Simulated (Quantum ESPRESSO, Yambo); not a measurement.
# Excitons of WS2 (2H monolayer) on ever denser meshes, part 2 of 4

How far does the k mesh set the exciton binding of WS2 (2H monolayer)?

Quantum ESPRESSO 7.5 and Yambo 5.3.0; PBE and many-body steps on it, plane waves. Known limits of the many-body steps: not at the basis limit; no spin-orbit coupling in some runs; bindings not settled in the k mesh.

So far. Step 4 (Screening and self-energy, 9×9×1 mesh, 109 bands …): The gap on the mesh goes from 1.81 eV to 2.86 eV, a correction of +1.05 eV. Step 5 (Empty states on the mesh, 9×9×1 mesh, 58 bands): On this mesh the gap is 1.555 eV.

## (7) Excitons

Light makes an electron and a hole together. The Bethe-Salpeter equation adds their screened attraction and their exchange, in a window of bands around the gap.

This step: Bethe-Salpeter equation on PBE with a scissors shift with spin-orbit coupling, plane waves, norm-conserving pseudopotentials.

bse2.in reads:

```
optics
bss
bse
em1s
dipoles
rim_cut
rim_w
RandQpts= 3000000
RandGvec= 100 RL
CUTGeo= "slab z"
RandGvecW= 9 RL
Chimod= "HARTREE"
BSKmod= "SEX"
BSEmod= "resonant"
BSSmod= "d"
BSENGexx= 20 Ry
BSENGBlk= 4 Ry
% BSEQptR
 1 | 1 |
%
% BSEBands
 23 | 32 |
%
% BEnRange
 0 | 5 | eV
%
% BDmRange
 0.05 | 0.05 | eV
%
BEnSteps= 101
% BLongDir
 1 | 0 | 0 |
%
% BndsRnXs
 9 | 58 |
%
NGsBlkXs= 4 Ry
% LongDrXs
 1 | 1 | 0 |
%
% KfnQP_E
 1.052 | 1.0 | 1.0 |
%
WRbsWF
FFTGvecs= 30 Ry
```

Launch:

```console
> OMP_NUM_THREADS=4 mpirun -n 4 yambo -F bse2.in -J bse2 -C bse2 > bse2.log
```

The program printed:

```text
 Yambo, version 5.3.0

 [02] CORE Variables Setup
 =========================

  [... cell, symmetries and grids as in the set-up ...]

  [02.05] Energies & Occupations
  ==============================

  [X] === General ===
  [X] Electronic Temperature                        :  0.000000  0.000000 [eV K]
  [X] Bosonic    Temperature                        :  0.000000  0.000000 [eV K]
  [X] Finite Temperature mode                       : no
  [X] El. density                                   :  0.18475E+24 [cm-3]
  [X] Fermi Level                                   :  0.871809 [eV]

  [X] === Gaps and Widths ===
  [X] Conduction Band Min                           :  1.555488 [eV]
  [X] Valence Band Max                              :  0.000000 [eV]
  [X] Filled Bands                                  :  26
  [X] Empty Bands                                   :   27   58
  [X] Direct Gap                                    :  1.555488 [eV]
  [X] Direct Gap localized at k                     :  12
  [X] Indirect Gap                                  :  1.555488 [eV]
  [X] Indirect Gap between kpts                     :  12  12
  [X] Last valence band width                       :  1.364377 [eV]
  [X] 1st conduction band width                     :  1.016012 [eV]

 [03] Transferred momenta grid and indexing
 ==========================================

 [BZ sampling] Q-grid is User defined and/or read from the database

 IBZ Q-points                                      :  12
 BZ  Q-points                                      :   81

 K/Q-points units:
 rlu = crystal or reduced units; cc = cartesian coordinates; iku = interal k-units

 Q [ 1]         [rlu]:  0.000000  0.000000  0.000000
 Q [ 2]         [rlu]: -0.48543E-17  0.11111       0.0000
 Q [ 3]         [rlu]: -0.97086E-17  0.22222       0.0000
 Q [ 4]         [rlu]: -0.14563E-16  0.33333       0.0000
 Q [ 5]         [rlu]: -0.19417E-16  0.44444       0.0000
 Q [ 6]         [rlu]:  0.111111  0.111111  0.000000
 Q [ 7]         [rlu]:  0.111111  0.222222  0.000000
 Q [ 8]         [rlu]:  0.111111  0.333333  0.000000
 Q [ 9]         [rlu]:  0.111111  0.444444  0.000000
 Q [10]         [rlu]:  0.222222  0.222222  0.000000
 Q [11]         [rlu]:  0.222222  0.333333  0.000000
 Q [12]         [rlu]:  0.333333  0.333333  0.000000

  [03.01] X + BSE indexes
  =======================

   [03.01.01] Sigma indexes
   ========================

 [04] Coloumb potential Random Integration (RIM)
 ===============================================

 Performing RIM of v_slab

  [04.01] RIM initialization
  ==========================

  * Diagonal components only detected *

  8 x (sBL volume)        :  0.025796 [a.u.]
  sBZ random points       :  3000000
  Points outside the sBZ  :  24000829
  RL volume               :  0.261184 [a.u.]
  Integrated volume       :  0.261175 [a.u.]

  [04.02] RIM integrals
  =====================

  Gamma point sphere radius             :  0.031430 [a.u.]
  Points outside the sphere             :  2398884
  [Int_sBZ(q=0) 1/q^2]*(Vol_sBZ)^(-1/3) =:  7.374425
                                 should be <:  7.795600

  Summary of Coulomb integrals for non-metallic bands |Q|[au] RIM/Bare

  Q [1] 0.100000E-4 0.945973 * Q [2] 0.133855 0.949814
  Q [6] 0.231844 1.008573 * Q [3] 0.267710 1.013377
  Q [7] 0.354148 1.014345 * Q [4] 0.401566 1.012860
  Q [10] 0.463688 1.010563 * Q [8] 0.482622 1.009960
  Q [5] 0.535421 1.008387 * Q [11] 0.583461 1.007140
  Q [9] 0.613402 1.006517 * Q [12] 0.695532 1.005079
  Non-periodic chartesian directions : none
  Optical renormalization            :  30.23562 [au]
  Polarizability dimension           : length

 [05] Coloumb potential CutOffslab
 =================================

 Cut directionsZ
 Slab Cutoff:Z
 Symmetry test passed : yes

 [06] External/Internal QP corrections
 =====================================

 [QP_apply] Action to be applied: USER defined scissor

  [06.01]  QP corrections report
  ==============================

  [K+QP] === General ===
[...]
[WR./bse2//ndb.em1s]------------------------------------------------------------
  Brillouin Zone Q/K grids (IBZ/BZ)                :   12   81   12   81
  RL vectors                                       :  2633 [WF]
  Coulomb cutoff potential                         : slab z
  Electronic Temperature                           :  0.000000 [K]
  Bosonic    Temperature                           :  0.000000 [K]
  Static diel. fun.  energies                      : Perdew, Burke & Ernzerhof(X)+Perdew, Burke & Ernzerhof(C)
  wavefunctions                                    : Perdew, Burke & Ernzerhof(X)+Perdew, Burke & Ernzerhof(C)
  Global Gauge                                     : length
  X matrix size                                    :  121
  X band range                                     :    9   58
  X e/h energy range                               : -1.000000 -1.000000 [eV]
  X Time ordering                                  : T
  X Hxc Kernel                                     : HARTREE
  X Drude frequency                                :  0.000000  0.000000
  X poles                                          :  100.0000 [o/o]
  RL vectors in the sum                            :  2633
  [r,Vnl] included                                 : yes
  Field direction                                  :  0.707107E-5  0.707107E-5   0.00000
  BZ energy Double Grid                            : no
  BZ energy DbGd points                            : 0
  BZ Q point size factor                           : -1.000000
  X Optical Averaged directions                    : none

 [09] Bethe Salpeter Equation driver
 ===================================

 [WARNING] Coulomb cutoff at q=0. Default/Suggested Lkind= bar

  [09.01] Bethe Salpeter Equation @q1
  ===================================

   [09.01.01] Transition pre-analysis @q1
   ======================================

   [09.01.02] Transition Groups build-up @q1
   =========================================

   [BSK] Transition groups (total):  24
   [BSK] Size (resonant):  1944
   [BSK]         (total):  1944
   [BSK] N. of matrices :  1

   [09.01.03] Loading Dipoles @q1
   ==============================

   [09.01.04] Independent Particles properties @q1
   ===============================================

   Optical renormalization       :  30.23562 [a.u.]
   Polarizability dimension      : length

   ==========================================================

   [BSE] Exchange components :  1501
   [BSE] Correlation components :   121   419

    [09.01.05.01] RIM-W interpolation
    =================================

    [WARNING] RIM-W works only for 2D semiconductors with slab cutoff
    Found compatible q grid: 2D
    q_min[ 1 ]:  0.11111      0.23790E-11   0.0000     [rlu]
     0.111111  0.055556  0.000000 [iku]
    q_min[ 2 ]:  0.48543E-17  0.11111       0.0000     [rlu]
    -0.80516E-11  0.11111       0.0000     [iku]
    G-vectors :   9
    G-vectors loaded:   63
    Number of interpolated frequencies:  1

    Evaluating coefficients q = 0

    [09.01.05.02] RIM-W integrals
    =============================

    8 x (sBL volume)        :  0.025796 [a.u.]
    sBZ random points       :  3000000
    Points outside the sBZ  :  24000829
    RL volume               :  0.261184 [a.u.]
    Integrated volume       :  0.261175 [a.u.]

    [09.01.05.03] RIM integrals
    ===========================

    Comparison between head Wc = W - v averages: < Wc > [au] RIM-W/RIM

     < -Wc [Q = 1] > 0.281671E-1 0.408796E-4 * < -Wc [Q = 2] > 0.005189 0.005069
     < -Wc [Q = 3] > 0.001067 0.001051 * < -Wc [Q = 4] > 0.380385E-3 0.376989E-3
     < -Wc [Q = 5] > 0.174470E-3 0.173411E-3 * < -Wc [Q = 6] > 0.001514 0.001486
     < -Wc [Q = 7] > 0.527818E-3 0.522469E-3 * < -Wc [Q = 8] > 0.232929E-3 0.231525E-3
     < -Wc [Q = 9] > 0.118556E-3 0.117949E-3 * < -Wc [Q = 10] > 0.260186E-3 0.258623E-3
     < -Wc [Q = 11] > 0.137668E-3 0.137069E-3 * < -Wc [Q = 12] > 0.819453E-4 0.816325E-4

    Comparison between head Wc = W - v averages: < Wc > [au] RIM-W/RIM

     < -Wc [G = 1,G`=0] > 0.281671E-1 0.408796E-4 * < -Wc [G = 2,G`=0] >-0.001397 0.000000
     < -Wc [G = 3,G`=0] >-0.001397 0.000000 * < -Wc [G = 4,G`=0] > 0.328184E-5  0.00000
     < -Wc [G = 5,G`=0] > 0.328184E-5  0.00000 * < -Wc [G = 6,G`=0] > 0.986216E-4  0.00000
     < -Wc [G = 7,G`=0] > 0.986216E-4  0.00000 * < -Wc [G = 8,G`=0] >-0.162616E-4  0.00000
     < -Wc [G = 9,G`=0] >-0.162616E-4  0.00000

    [09.01.05.04] Screened interaction header I/O
    =============================================

    [09.01.05.05] Main kernel loop
    ==============================

    [09.01.05.06] Wave-Function Phases
    ==================================

    [BSE] WF phases found       :  57.63889 [o/o]

   [09.01.06] BSE solver(s) @q1
   ============================

   [09.01.07] Diago Solver @q1
   ===========================

 [12] Game Over & Game summary
```

This step gave:

- transitions in the window: 1944
- direct gap of the transition levels: 2.607 eV
- lowest state: 1.866 eV
- first strong exciton (over a fiftieth of the strongest listed): 1.911 eV
- binding of the lowest state below the direct gap: 0.7415 eV

The lowest state lies at 1.866 eV, 0.742 eV under the direct gap.

Lines within 3 meV are set at the lowest of them, and the highest group, which the list may cut short, is left out. Lines of the exciton spectrum (strongest = 100):

| position (eV) | lines merged | strength, relative |
| --- | --- | --- |
| 1.866 | 2 | 0.0 |
| 1.911 | 2 | 78 |
| 2.304 | 2 | 50 |
| 2.324 | 2 | 0.0 |
| 2.641 | 1 | 0.0 |
| 2.651 | 1 | 0.0 |
| 2.705 | 2 | 0.0 |
| 2.712 | 2 | 0.0 |
| 2.725 | 2 | 100 |
| 2.768 | 2 | 0.0 |
| 2.785 | 1 | 0.0 |
| 2.797 | 2 | 0.0 |
| 2.800 | 2 | 13 |

The Im polarisability of the sheet has structure finer than the step of the table below, so its rows give means over 0.2 eV, whole bins alone (the curve runs from 0 to 5 eV). Peaks (eV: height): BSE 1.90: 13.3, 2.30: 9.62, 3.05: 39.5, 3.45: 21.2, 4.30: 14.5; no electron-hole interaction 2.65: 12.3, 3.05: 7.65, 3.80: 33.6, 4.10: 20.0, 4.30: 23.7.

Sheet polarisability (bohr); field along x; broadening 0.05 eV; transition window only. Limits: finite bands, cutoff and mesh; exciton not shown settled in the k mesh. The Im polarisability of the sheet by photon energy; means over each step:

| photon energy (eV) | BSE | no electron-hole interaction |
| --- | --- | --- |
| 0.2 | 0.0736 | 0.0423 |
| 0.4 | 0.0861 | 0.0474 |
| 0.6 | 0.103 | 0.0535 |
| 0.8 | 0.126 | 0.0610 |
| 1.0 | 0.159 | 0.0704 |
| 1.2 | 0.213 | 0.0825 |
| 1.4 | 0.318 | 0.0987 |
| 1.6 | 0.629 | 0.121 |
| 1.8 | 4.29 | 0.156 |
| 2.0 | 5.61 | 0.214 |
| 2.2 | 3.82 | 0.344 |
| 2.4 | 4.36 | 0.884 |
| 2.6 | 6.30 | 6.92 |
| 2.8 | 20.3 | 2.37 |
| 3.0 | 30.7 | 4.67 |
| 3.2 | 17.8 | 1.95 |
| 3.4 | 17.3 | 2.71 |
| 3.6 | 16.3 | 18.1 |
| 3.8 | 9.49 | 27.5 |
| 4.0 | 9.83 | 16.1 |
| 4.2 | 11.1 | 19.0 |
| 4.4 | 12.9 | 16.5 |
| 4.6 | 6.76 | 11.9 |
| 4.8 | 6.05 | 9.75 |

## (8) Empty states on the mesh, 12×12×1 mesh, 58 bands

This step: Quantum ESPRESSO 7.5; DFT, PBE with spin-orbit coupling, plane waves, norm-conserving pseudopotentials.

pw.in reads:

```
&control
  calculation = 'nscf'
  prefix = 'x'
  outdir = 'o'
  pseudo_dir = 'pseudo'
/
&system
  ibrav = 0
  nat = 3
  ntyp = 2
  ecutwfc = 62.0
  nbnd = 58
  force_symmorphic = .true.
  noncolin = .true.
  lspinorb = .true.
/
&electrons
  conv_thr = 1e-9
  electron_maxstep = 80
  diago_full_acc = .true.
  diago_thr_init = 5e-6
/
ATOMIC_SPECIES
  W 183.84 W.upf
  S 32.06 S.upf
CELL_PARAMETERS angstrom
  3.1869307851 0.0000000002 0.0000000000
  -1.5934653927 2.7599630198 0.0000000000
  0.0000000000 0.0000000000 16.0000000000
ATOMIC_POSITIONS crystal
  W 0.3333333333 0.6666666667 0.5000000000
  S 0.6666666667 0.3333333333 0.5982130861
  S 0.6666666667 0.3333333333 0.4017869139
K_POINTS automatic
  12 12 1 0 0 0
```

Launch:

```console
> OMP_NUM_THREADS=1 mpirun -n 16 pw.x -nk 4 -in pw.in > pw.out
```

The program printed:

```text
[banner, memory and clock lines left out]
Program PWSCF v.7.5 starts

     Atomic positions and unit cell read from directory:
     o/x.save/

     Message from routine setup:
     using ibrav=0 with symmetry is DISCOURAGED, use correct ibrav instead

     bravais-lattice index     =            0
     lattice parameter (alat)  =       6.0224  a.u.
     unit-cell volume          =     949.7132 (a.u.)^3
     number of atoms/cell      =            3
     number of atomic types    =            2
     number of electrons       =        26.00
[...]
13.3557  13.3558

          k =-0.0000 0.0962 0.0000 (  7843 PWs)   bands (ev):

[...]
13.4040  13.4040

          k =-0.0000 0.1925 0.0000 (  7875 PWs)   bands (ev):

[...]
8.3187   8.3187   9.7310   9.7310   9.8114   9.8114  10.4910  10.4910
    11.6566  11.6566  11.7588  11.7588  12.2377  12.2377  13.1978  13.1979
    13.4417  13.4418

          k =-0.0000 0.2887 0.0000 (  7885 PWs)   bands (ev):

     [... further k-points ...]

     highest occupied, lowest unoccupied level (ev):     0.8718    2.4273

     XML data file, pseudopotentials, collected wavefunctions
```

It took 11 s on 16 MPI ranks; peak memory 1.2 GiB.

Numbers from this step:

```
gap                                                           : 1.555 eV
k of the valence top                                          : 0.3333, 0.3333, 0
k of the conduction bottom                                    : 0.3333, 0.3333, 0
least direct gap                                              : 1.555 eV
k points computed                                             : 19
lowest point of the top converged band, above the valence top : 12.11 eV
```

On this mesh the gap is 1.555 eV.

## (9) Conversion and set-up

This step: Yambo 5.3.0; conversion and set-up on PBE with spin-orbit coupling, plane waves, norm-conserving pseudopotentials.

Launch:

```console
> (cd o/x.save; p2y > p2y.log; mv SAVE ../..); yambo > setup.log
```

The program printed:

```text
 Yambo, version 5.3.0

 [02] CORE Variables Setup
 =========================

  [02.01] Unit cells
  ==================

  Cell kind             :  HCP
  Atoms in the cell     :  W  S
  number of W  atoms    :  1
  number of S  atoms    :  2

  List of atomic masses
  Mass of W     :  183.8400
  Mass of S     :  32.06000

  List of atomic coordinates    : [cc]
  W1       : -0.49009E-09   3.4770       15.118      order 1
  S1       :   3.01121   1.73852  18.08734  order 2
  S2       :   3.01121   1.73852  12.14828  order 3

[...]
rlu = crystal or reduced units; cc = cartesian coordinates; iku = interal k-units

 Q [ 1]         [rlu]:  0.000000  0.000000  0.000000
 Q [ 2]         [rlu]: -0.36407E-17  0.83333E-01   0.0000
 Q [ 3]         [rlu]: -0.72815E-17  0.16667       0.0000
[...]
Q [ 8]         [rlu]:  0.083333  0.083333  0.000000
 Q [ 9]         [rlu]:  0.083333  0.166667  0.000000
 Q [10]         [rlu]:  0.083333  0.250000  0.000000
     [... 7 further rows ...]
 Q [18]         [rlu]:  0.250000  0.333333  0.000000
 Q [19]         [rlu]:  0.333333  0.333333  0.000000

  [03.01] X indexes
  =================

   [03.01.01] Sigma indexes
   ========================

 [06] Game Over & Game summary
```

(Part 2 of 4 ends here.)

[Paths, hosts, dates, memory and timing lines, banners, echoed tables and standing remarks are left out of the program output.]

[Logs are printed without paths, hosts, clocks, repeated set-up lines and the standing remarks that a program may print on its own settings, such as how far it seeks lower states.]

[Runs of the session that timed out or met a known fault of the program may be left out.]

[Hosts, paths, dates, database ids (printed as entryN), source tags and the programs' standing remarks are cut or masked in the printed files.]
